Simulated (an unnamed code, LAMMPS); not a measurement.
# A frame of liquid (Cs,Li)Cl from 1300 K, run at 300 K (106 atoms) in motion, part 2 of 2

Wanted: a short trajectory of a frame of liquid (Cs,Li)Cl from 1300 K, run at 300 K (106 atoms) with its pair distributions.

unnamed code; Kohn-Sham DFT, PBEsol, PAW (set soft_2), plane waves.

The cell: 12 Cs, 41 Li and 53 Cl. The network of bonds at the start is that of the classical potential that made the cell. The cell was made at 1300 K but the dynamics is set to 300 K: the trajectory isn't one at 1300 K. The ion parameters were fitted for water, not for melts. Only the Γ point is sampled, in a cell whose shortest periodic width is 15 Å.

So far. Step 3 (Dynamics started at 300 K): Over the second half of 70 fs the temperature averages 507 K with swings of 8 K r.m.s. From first frame to last Li has the largest mean square displacement, 0.35 Å² at the end; the farthest move is 1.51 Å. The mean temperature of 507 K lies well off the 300 K of the input, so the thermostat hasn't yet brought the run to equilibrium. The run spans 0.07 ps, too short for its means to be equilibrium values.

### 4. Distances and neighbours late in the run

The g(r) is a mean over the second half.

Density 1.85 g/cm³, 31.74 Å³ an atom.

Mean of 13 frames. g(r), total and by pair (bins of 0.2 Å):

```csv
r (Å),total,Cl-Cl,Cl-Li,Cl-Cs,Li-Li,Li-Cs,Cs-Cs
2.00,0.03,0.00,0.08,0.00,0.00,0.00,0.00
2.20,1.37,0.00,3.55,0.00,0.00,0.00,0.00
2.40,2.12,0.00,5.47,0.00,0.00,0.00,0.00
2.60,1.46,0.00,3.67,0.00,0.26,0.00,0.00
2.80,0.44,0.00,1.05,0.00,0.25,0.00,0.00
3.00,0.53,0.00,0.96,0.76,0.51,0.00,0.00
3.20,0.87,0.10,0.39,4.34,1.31,0.14,0.00
3.40,0.88,0.65,0.36,3.29,0.96,0.69,0.00
3.60,0.86,1.41,0.24,1.55,0.95,1.13,0.00
3.80,1.31,2.49,0.42,1.07,1.81,1.54,0.00
4.00,1.25,2.20,0.44,1.40,1.44,1.65,0.88
4.20,1.14,1.61,0.36,1.01,1.91,2.16,0.25
4.40,1.04,1.87,0.49,0.45,1.20,1.53,0.94
4.60,0.93,1.18,0.63,0.43,1.34,1.52,0.72
4.80,0.83,0.63,0.71,0.46,1.06,1.89,1.77
5.00,0.86,0.74,0.83,0.87,0.70,1.31,2.91
5.20,0.88,0.84,1.05,0.72,0.54,0.96,1.50
5.40,1.01,0.56,1.51,0.79,0.60,0.88,2.20
5.60,1.14,0.94,1.56,1.00,0.67,0.91,0.23
5.80,0.96,0.65,1.31,1.19,0.54,0.80,0.25
6.00,1.02,0.76,1.29,0.82,0.98,0.76,1.33
6.20,1.09,1.01,1.25,1.30,0.76,0.96,0.98
6.40,1.02,0.76,1.30,1.15,0.77,0.85,0.88
6.60,0.99,0.73,1.08,1.38,1.02,0.87,0.66
6.80,0.87,0.79,0.87,0.94,1.09,0.64,1.00
7.00,0.95,1.25,0.83,0.98,1.10,0.52,0.00
7.20,1.04,1.42,0.75,0.99,1.29,0.96,0.05
7.40,1.05,1.19,0.85,0.93,1.36,1.08,1.38
```

### 5. Single point at the last frame

The last frame is solved once more, with the analyses that the dynamics left out.

Input file input.yaml:

```yaml
crystal:
  lattice:
    - [14.9841, 0.0, 0.0]
    - [0.0, 14.9841, 0.0]
    - [0.0, 0.0, 14.9841]
  atoms:
    - { symbol: Cs, position: [0.28499, 0.24025, 0.39121] }
    - { symbol: Cs, position: [0.28522, 0.88416, 0.40179] }
    - { symbol: Cs, position: [0.76436, 0.49937, 0.27682] }
    - { symbol: Cs, position: [0.16905, 0.00388, 0.87383] }
    - { symbol: Cs, position: [0.49574, 0.92299, 0.14619] }
    - { symbol: Cs, position: [0.07972, 0.08557, 0.54491] }
    - { symbol: Cs, position: [0.6603, 0.92813, 0.5166] }
    - { symbol: Cs, position: [0.30131, 0.30633, 0.74221] }
    - { symbol: Cs, position: [0.83626, 0.48583, 0.86479] }
    - { symbol: Cs, position: [0.94447, 0.78014, 0.99582] }
    - { symbol: Cs, position: [0.0165, 0.29033, 0.87432] }
    - { symbol: Cs, position: [0.07992, 0.49184, 0.42847] }
    - { symbol: Li, position: [0.48672, 0.90354, 0.7401] }
    - { symbol: Li, position: [0.53991, 0.68662, 0.61021] }
    - { symbol: Li, position: [0.9963, 0.51023, 0.16265] }
    - { symbol: Li, position: [0.11147, 0.81132, 0.73125] }
    - { symbol: Li, position: [0.66192, 0.7351, 0.80312] }
    - { symbol: Li, position: [0.55053, 0.33361, 0.01442] }
    - { symbol: Li, position: [0.61686, 0.6012, 0.94944] }
    - { symbol: Li, position: [0.95841, 0.3259, 0.12155] }
    - { symbol: Li, position: [0.6181, 0.31525, 0.46962] }
    - { symbol: Li, position: [0.90795, 0.27688, 0.36092] }
    - { symbol: Li, position: [0.45133, 0.75053, 0.88444] }
    - { symbol: Li, position: [0.6825, 0.78857, 0.34378] }
    - { symbol: Li, position: [0.35385, 0.49048, 0.95988] }
    - { symbol: Li, position: [0.21614, 0.1212, 0.05113] }
    - { symbol: Li, position: [0.05572, 0.32544, 0.60899] }
    - { symbol: Li, position: [0.46169, 0.42031, 0.24385] }
    - { symbol: Li, position: [0.9309, 0.69832, 0.31207] }
    - { symbol: Li, position: [0.26444, 0.69391, 0.59368] }
    - { symbol: Li, position: [0.70142, 0.03924, 0.81037] }
    - { symbol: Li, position: [0.86414, 0.01392, 0.72311] }
    - { symbol: Li, position: [0.95892, 0.98244, 0.32186] }
    - { symbol: Li, position: [0.22094, 0.63888, 0.87329] }
    - { symbol: Li, position: [0.76048, 0.1711, 0.50953] }
    - { symbol: Li, position: [0.38343, 0.26142, 0.13859] }
    - { symbol: Li, position: [0.2332, 0.64411, 0.29173] }
    - { symbol: Li, position: [0.2165, 0.061, 0.22286] }
    - { symbol: Li, position: [0.20399, 0.85831, 0.08617] }
    - { symbol: Li, position: [0.4308, 0.69514, 0.09122] }
    - { symbol: Li, position: [0.94586, 0.04456, 0.08531] }
    - { symbol: Li, position: [0.76105, 0.14003, 0.02076] }
    - { symbol: Li, position: [0.76846, 0.00543, 0.25164] }
    - { symbol: Li, position: [0.54808, 0.10456, 0.33925] }
    - { symbol: Li, position: [0.46932, 0.19975, 0.59914] }
    - { symbol: Li, position: [0.69652, 0.66007, 0.13146] }
    - { symbol: Li, position: [0.47079, 0.11445, 0.91272] }
    - { symbol: Li, position: [0.10303, 0.52037, 0.65093] }
    - { symbol: Li, position: [0.33571, 0.94452, 0.6814] }
    - { symbol: Li, position: [0.57528, 0.47075, 0.72848] }
    - { symbol: Li, position: [0.51195, 0.5697, 0.4038] }
    - { symbol: Li, position: [0.85025, 0.46622, 0.52773] }
    - { symbol: Li, position: [0.30384, 0.52223, 0.4704] }
    - { symbol: Cl, position: [0.85558, 0.09039, 0.58959] }
    - { symbol: Cl, position: [0.21149, 0.87723, 0.65082] }
    - { symbol: Cl, position: [0.28746, 0.97501, 0.10235] }
    - { symbol: Cl, position: [0.46369, 0.93818, 0.5882] }
    - { symbol: Cl, position: [0.23215, 0.47005, 0.86364] }
    - { symbol: Cl, position: [0.68856, 0.56116, 0.70845] }
    - { symbol: Cl, position: [0.5972, 0.72707, 0.24307] }
    - { symbol: Cl, position: [0.10696, 0.22356, 0.70113] }
    - { symbol: Cl, position: [0.51901, 0.74376, 0.75821] }
    - { symbol: Cl, position: [0.86784, 0.09785, 0.33101] }
    - { symbol: Cl, position: [0.15082, 0.78158, 0.92218] }
    - { symbol: Cl, position: [0.13181, 0.65304, 0.706] }
    - { symbol: Cl, position: [0.99591, 0.44873, 0.03346] }
    - { symbol: Cl, position: [0.34215, 0.63317, 0.96415] }
    - { symbol: Cl, position: [0.02591, 0.28408, 0.46826] }
    - { symbol: Cl, position: [0.31767, 0.14362, 0.58785] }
    - { symbol: Cl, position: [0.5822, 0.16111, 0.02968] }
    - { symbol: Cl, position: [0.52859, 0.48152, 0.88528] }
    - { symbol: Cl, position: [0.55005, 0.74758, 0.00376] }
    - { symbol: Cl, position: [0.24095, 0.67493, 0.44463] }
    - { symbol: Cl, position: [0.8764, 0.58426, 0.44303] }
    - { symbol: Cl, position: [0.82411, 0.11536, 0.86125] }
    - { symbol: Cl, position: [0.73811, 0.89543, 0.76183] }
    - { symbol: Cl, position: [0.06205, 0.15288, 0.03384] }
    - { symbol: Cl, position: [0.42227, 0.40086, 0.08597] }
    [... 22 atom lines left out ...]
    - { symbol: Cl, position: [0.61094, 0.71568, 0.47914] }
    - { symbol: Cl, position: [0.85638, 0.85206, 0.35056] }
    - { symbol: Cl, position: [0.40164, 0.06199, 0.30495] }
    - { symbol: Cl, position: [0.77535, 0.33155, 0.46098] }
    - { symbol: Cl, position: [0.30757, 0.74519, 0.20938] }
    - { symbol: Cl, position: [0.63508, 0.97448, 0.31036] }
kpoints:
  mp_grid: { grid: [1, 1, 1] }
hamiltonian:
  xc: pbesol
scf:
  occupations: { method: gaussian, width: 0.05 }
output:
  forces: true
  stress: true
  populations: true
  dos:
    method: { smearing: { sigma: 0.1 } }
    de: 0.1
    projected: { site_lists: { Cl: [Cl], Cs: [Cs], Li: [Li] } }
  eigenvalues: true
  write_density: true
  write_potential: true
  volumetric_format: npy
  elf: true
```

On the command line:

```bash
dft run input.yaml --threads 4 --pin off --max-ram 8192MiB --backend cpu --events-out ev --progress --plain --runs-dir out
```

Numbers of over 12 decimals in the logs are rounded to 6 here.

The program printed:

```text
[...]
Crystal: 106 atoms, lattice volume = 3364.279 Å³
Basis set: ecut = 420 eV, 65699 PW (Γ), exchange–correlation on 216×216×216 points (8 copies of the dense FFT grid, shifted against one another)
Bands: 407, of which v1, the nominal top of the filled ones, is band 301 counted from 1 (300 counted from 0)
Symmetry: 1 space group operations
[...]
k-points: 1
[...]
SCF iter   1: F=—  HF=-131754.985058 eV  |F-HF|=—  |Δ(HF+E_count)|=         —  Δρ=2.43e-3  dr2=3.28e-1  ethr=1.77e-3  ⟨swp⟩=10.0  Hψ=1874  notcnv=0  defer=70
[...]
SCF iter   8: F=-131754.882807 eV  HF=-131754.882807 eV  |F-HF|=2.88e-9  |Δ(HF+E_count)|=   2.03e-7  Δρ=6.40e-7  dr2=2.37e-8  ethr=1.66e-11  ⟨swp⟩=22.0  Hψ=3542  notcnv=0
SCF 1 converged in 8 iterations: F = -131754.882807 eV  dr2 = 2.37e-8
[...]
WARN: The input density's exchange-correlation potential varies sharply where the density is thin. Do not read a vacuum level from v_tot or v_xc, or from such a field of the output density. On a cell that repeats whose density bears no net charge and no dipole along the vacuum's axis use v_es (v_loc + v_h of the components); [...]
SCF converged after 8 iterations
Free energy (F): -131754.882807 eV
[...]
Internal energy: -131754.882807 eV  (E = F + TS)
E sigma→0 (E₀):  -131754.882807 eV
Fermi energy:    1.919632 eV
[...]
--- Forces (eV/Å), atoms counted from 1 ---
  atom   1  Cs     0.13537142     0.06388009    -0.01720581
  atom   2  Cs     0.25017464     0.30126135     0.01746842
  atom   3  Cs    -0.39430578    -0.51949834     0.04036103
  atom   4  Cs    -0.27659438    -0.01652184    -0.04163696
  atom   5  Cs     0.15161693     0.18981056     0.07381904
  atom   6  Cs    -0.13397865    -0.33775923     0.38818889
  atom   7  Cs     0.49972575     0.13963297     0.49987132
  atom   8  Cs     0.42965911    -0.13443330     0.27448788
  atom   9  Cs    -0.19634634     0.15458445     0.02225440
  atom  10  Cs    -0.16622298     0.10706852     0.03631584
  atom  11  Cs    -0.13211768    -0.07094038     0.32462684
  atom  12  Cs    -0.19537295     0.16936426    -0.41239266
  atom  13  Li     0.54145664     0.32327668     0.07127512
  atom  14  Li    -0.10360566    -0.37948389    -0.12396282
[...]
atom 105  Cl     0.31127832     0.18109992    -0.48648176
  atom 106  Cl    -0.09572988    -0.08506937    -0.06449772
  max |Σ_I F_I| component: 1.07e-4 eV/Å
--- Stress (GPa, compression-positive) ---
       -1.112959       0.083414       0.069099
        0.083414      -1.081825       0.073694
        0.069099       0.073693      -0.574474
  P = ⅓ Tr σ = -0.9231 GPa (-9.231 kbar)
--- Band table (eV) ---
[...]
--- Löwdin populations: 106 sites ---
  site symbol       q [e]
     0     Cs      8.1730
     1     Cs      8.1619
     2     Cs      8.1659
[...]
105     Cl      7.6735
  spilling = 0.005948 (of n_electrons = 602.000000)
```

The job ended after 65 s (4 threads of Arm Neoverse V1, shared host; peak memory 4 GiB).

The program notes that the exchange-correlation potential is rough where the density is thin.

The run gave:

| Item | Value |
| --- | --- |
| free energy | -131754.8828 eV |
| free energy per atom | -1242.9706 eV/atom |
| SCF cycles | 8 |
| pressure | -0.9231 GPa |
| r.m.s. force component | 0.2805 eV/Å |
| longest force | 1.301 eV/Å |
| Fermi energy | 1.92 eV |
| gap (highest filled to lowest empty level) | 3.818 eV |
| spilling of the projection | 0.005948 |

Length of the force by element:

```csv
element,coordination,atoms,mean length of the force (eV/Å),spread,least,most
Cl,all,53,0.439,0.222,0.0703,1.30
Cs,all,12,0.401,0.175,0.151,0.721
Li,all,41,0.445,0.209,0.141,0.874
```

Löwdin charges by element (they lack the spilled electrons, 0.034 e an atom on average):

```csv
element,coordination,atoms,mean charge (e),spread,least,most
Cl,all,53,-0.674,0.0158,-0.704,-0.644
Cs,all,12,0.840,0.0111,0.823,0.864
Li,all,41,0.713,0.0153,0.674,0.745
```

States in the cell by windows of 1 eV, zero at the Fermi level; the larger projections on atomic orbitals stand beside the total:

```csv
from (eV),to (eV),total,Cl p,Cs p,Li s
-14,-10,0.0,0.0,0.0,0.0
-10,-9,11.9,0.3,11.5,0.0
-9,-8,60.1,1.8,57.8,0.2
-8,-6,0.0,0.0,0.0,0.0
-6,-5,11.4,10.4,0.0,0.7
-5,-4,88.7,82.7,0.5,3.7
-4,-3,157.3,151.0,1.2,2.2
-3,-2,59.1,57.7,0.4,0.3
-2,-1,1.6,1.6,0.0,0.0
-1,1,0.0,0.0,0.0,0.0
1,2,1.9,0.0,0.0,0.9
2,3,11.5,0.7,0.1,5.3
3,4,60.0,2.2,0.1,15.0
4,5,81.7,1.9,0.1,13.5
```

Between -26 and -14 eV lie 130 more states.

The stored curve holds about 520 of the 602 electrons; the rest, give or take the few that broadening carries across the Fermi level, lie in deeper levels below its range.

The levels nearest the highest filled one (over half full), pooled over k-points and spins:

```csv
level less the highest filled one (eV),occupation
-0.569,2
-0.492,2
-0.486,2
-0.472,2
-0.300,2
0,2
3.82,0
4.50,0
4.69,0
4.75,0
4.79,0
4.84,0
```

Valence density in the ac plane at fractional y = 0.482, with atoms of Cs and Li and Cl within 0.2 Å of it. It is the smooth field of the valence electrons, not physical close to the nuclei.

Ten steps, logarithmic in the rise over the least value, from '0' (0.0 e/Å³) to '9' (4.9 e/Å³), each cell a mean:
```
543100001111149961112333211100000122212345
110000134554337741235676531000013455543111
000001357777532101247757742100135665664210
000001357777531000246777642100135665665210
000000235665320000013444321111123566653100
000000011221100000000125642222211222211000
110000000000000000000028973333321000011222
532122111110000000000002422333321000124566
753343233332100011110000001111110000136777
642112345543110112211000000000000000135777
321112234443111122211000000000000037733444
234443222221111111110000000000000058841111
456666421111331100000111110000000012321112
566456531011233211001244432100000011221112
466666421113566642112467764210111111111112
234443210124776764212467764222455532100011
111110000124677764211234432235666664211122
211000000012345432110111111135665665212233
211000000000111110000000000023566653111223
630000000000000001100000112111233221000125
531000000000000112211012345432100000000125
543100000000001123321113567653100000001245
765310000000001123321112466653100000012467
765310000000001221111111233321000000012467
```
Columns run along a (15.0 Å), rows up along c (15.0 Å). Atoms in or near the plane, at fractional coordinates: Cs at (0.84, 0.86), Cs at (0.08, 0.43), Li at (0.35, 0.96), Li at (0.58, 0.73), Cl at (0.23, 0.86), Cl at (0.53, 0.89), Cl at (0.34, 0.33).

Electrostatic potential energy in the ac plane at fractional y = 0.482, with atoms of Cs and Li and Cl within 0.2 Å of it. With pseudopotentials it is smooth inside the atoms' cores, unlike the true potential.

Ten even steps from '0' (-28 eV) to '9' (7 eV), each cell a mean:
```
789999999999850037999999999999999888899987
999999998778863258997323799999987543468899
999999972002788889982000289999874111115889
999999971001699999996212699999874112115789
999999997557999999999888899999987432357899
999999999999999999999875358999999888888999
999888999999999999999861026899999999999999
788767899999999999999986678999999999998755
278646789999999999999999999999999999986000
588888888789999999999999999999999988887211
898888988889999999999999999999998853368888
887677899988778999999999999999998741158999
731113688887557899999999999999999887789998
511221478888778899999988899999999999999998
631112688998754689999851158999988999999998
886667899998200038999851158998754578999999
999999999998400048999988899985211126899999
999999999999987888888899999984112115899999
889999999999999998888899999987422357899988
368999999999999999999999999999888889999864
468999999999999999999999987899999999999874
789999999999999999999999841379999999999987
038999999999999999999999864589999999999841
038999999999887788999999999999999999999840
```
Columns run along a (15.0 Å; values clipped at the 3rd and 97th percentile), rows up along c (15.0 Å). Atoms in or near the plane, at fractional coordinates: Cs at (0.84, 0.86), Cs at (0.08, 0.43), Li at (0.35, 0.96), Li at (0.58, 0.73), Cl at (0.23, 0.86), Cl at (0.53, 0.89), Cl at (0.34, 0.33).

Mean Löwdin charges: Cl -0.67, Cs +0.84, Li +0.71 e (they miss 0.59 % of the electrons, so they add up to more than the cell's charge). The largest share in the top eV of filled states is Cl p (99 % of the projected weight), and in the lowest eV of empty states Li s (55 % of the projected weight).

Local excerpt of 9 atoms (numbers count through the whole input) about Cl67, which bears the longest force; x, y, z are measured from there.

```csv
atom,x,y,z,distance (Å),bonds,Löwdin charge (e),Fx,Fy,Fz (eV/Å)
Cl67,0.00,0.00,0.00,0.00,4,-0.66,0.54,1.14,0.34
Li25,0.18,-2.14,-0.06,2.15,4,0.72,0.21,-0.69,-0.16
Li34,-1.82,0.09,-1.36,2.27,4,0.72,-0.36,-0.14,-0.06
Li40,1.33,0.93,1.90,2.50,3,0.73,-0.21,-0.19,0.04
Li23,1.64,1.76,-1.19,2.68,4,0.71,-0.58,0.03,0.62
Cl58,-1.65,-2.44,-1.51,3.31,3,-0.70,-0.19,0.25,0.07
Cl72,3.12,1.71,0.59,3.60,4,-0.65,-0.37,-0.01,-0.05
Cl64,-2.87,2.22,-0.63,3.68,4,-0.68,0.23,-0.15,-0.13
Cl71,2.79,-2.27,-1.18,3.79,3,-0.66,0.05,-0.21,-0.26
```

The column of bonds counts only the pairs Cl-Li within 2.88 Å, Cl-Cs within 4.05 Å; other neighbours, such as metal atoms beside each other in a compound, aren't counted, and periodic images can show an atom twice.

### 6. Outcome

```yaml
mean_temperature_second_half: 507 K
temperature_swing_second_half: 7.803 K
free_energy_per_atom: -1242.9706 eV/atom
pressure: -0.9231 GPa
r_m_s_force_component: 0.2805 eV/Å
spacing_of_highest_filled_and_lowest_empty_level: 3.818 eV
wall_time_of_the_2_dft_runs: 26 min
```

In words: Over the second half of 70 fs the temperature averages 507 K with swings of 8 K r.m.s. The mean temperature of 507 K lies well off the 300 K of the input, so the thermostat hasn't yet brought the run to equilibrium. The run spans 0.07 ps, too short for its means to be equilibrium values. Between filled and empty levels lie 3.82 eV (at Γ alone); a semilocal functional tends to put such gaps too low. In a disordered cell it changes from sample to sample and from frame to frame.

Caveats: The pressure of a single frame lacks the kinetic term, about 0.22 GPa here.

[Logs are printed without paths, hosts, clocks, repeated set-up lines and the standing remarks that a program may print on its own settings, such as how far it seeks lower states.]

[Hosts, paths, dates, database ids (printed as entryN), source tags and the programs' standing remarks are cut or masked in the printed files.]
